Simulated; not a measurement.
Records of electronic-structure calculations.

## Random alloy of the diamond Si-C (dilute carbon) line, x = 0.0312 (64 atoms): geometry optimisation

The cell holds 64 atoms: 62 Si and 2 C. Its edges and angles: a = 10.795 Å, b = 10.803 Å, c = 10.803 Å, α = 90.0°, β = 90.0°, γ = 90.0°. It derives from Si (diamond Si-C (dilute carbon)) and C, repeated 2×2×2. diamond Si-C (dilute carbon): 64 atoms, 2 of 64 Si sites given to C at random, cell and internal coordinates interpolated linearly between the end members (Vegard's rule), displaced by a Gaussian of 0.02 Å. Lattice constants are starting values near those of PBE; then relaxed.

| Item | Value |
| --- | --- |
| method | Kohn-Sham DFT, PBE, PAW (set soft_2), plane waves (and 3 further levels or steps) |
| program | unnamed code |
| settings of one run | cutoff 420 eV, 2×2×2 k-mesh, Fermi-Dirac occupations, smearing width 0.025 eV, threads 4, repeats 1×1×1, PAW set soft 2 |
| cost | 7 runs, 13 min in all on 4 threads of Arm Neoverse V1, shared host (the runs of this entry) |
| notes | Between filled and empty levels lie 0.542 eV (on the run’s k-points); a semilocal functional tends to put such gaps too low. The host structure and its lattice constant were typed by rule, without a check against the phase diagram. |
| energy change in the relaxation | -72.91 meV/atom |
| r.m.s. displacement | 0.137 Å |
| largest displacement | 0.365 Å |
| free energy per atom | -623.7392 eV/atom |
| density | 2.327 g/cm³ |
| pressure | -0.001411 GPa |
| r.m.s. force component | 0.00201 eV/Å |
| spacing of highest filled and lowest empty level | 0.5423 eV |
| wall time of the 7 DFT runs | 13 min |

Relaxation lowers the energy by 72.9 meV/atom and moves atoms by 0.14 Å r.m.s.; the r.m.s. force component goes from 0.61 to 0.0020 eV/Å. Displacements are taken in the final cell, so they leave out its strain. By the final cutoffs 0 of 120 bonded pairs parted and 8 joined. The cell shrank by 0.5 % in volume.

[Hosts, paths, dates, database ids (printed as entryN), source tags and the programs' standing remarks are cut or masked in the printed files.]
